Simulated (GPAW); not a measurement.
Two runs on ScAs (honeycomb monolayer).

The cell holds 2 atoms: 1 Sc and 1 As. Cell: a = 4.343 Å, b = 4.343 Å, c = 11.400 Å, α = 90.0°, β = 90.0°, γ = 120.0°. Vacuum lies along c.

```xyz
2
Lattice="4.3427 0.0000 0.0000 -2.1713 3.7609 0.0000 0.0000 0.0000 11.4000" Properties=species:S:1:pos:R:3
Sc    0.0000    2.5072    5.6721
As    2.1713    1.2536    5.7278
```

The structure was relaxed with LDA. The runs that relaxed it are not among those shown.

The first (GPAW, one-shot HSE06 on LDA, PAW, 6×6×1 mesh, static) moved the gap on the mesh from 1.69 eV to 2.97 eV.

Question: What gap does the second give (GPAW, one-shot Hartree-Fock on LDA, PAW, 6×6×1 mesh, static)?

9.26 eV, that is +6.29 eV from the first. Without screening, exchange opens the gap far too much.

Wall times in the study that this comes from, which may hold more runs than are used here (GPAW, ScAs, 2 atoms, cutoff 450 eV), all on 4 MPI ranks of Arm Neoverse V2, shared host:

| run | level | k-mesh | wall time |
| --- | --- | --- | --- |
| SCF | LDA | 9×9×1 | 5.7 s |
| hybrid levels | HSE06 on LDA | 6×6×1 | 3.1 s |
| hybrid levels | Hartree-Fock on LDA | 6×6×1 | 3.2 s |

Each time is that of one step. Some steps read the files of earlier runs, which need not all be listed here.

[Paths, hosts, dates, memory and timing lines, banners, echoed tables and standing remarks are left out of the program output.]

[Logs are printed without paths, hosts, clocks, repeated set-up lines and the standing remarks that a program may print on its own settings, such as how far it seeks lower states.]

[Runs of the session that timed out or met a known fault of the program may be left out.]

[Hosts, paths, dates, database ids (printed as entryN), source tags and the programs' standing remarks are cut or masked in the printed files.]
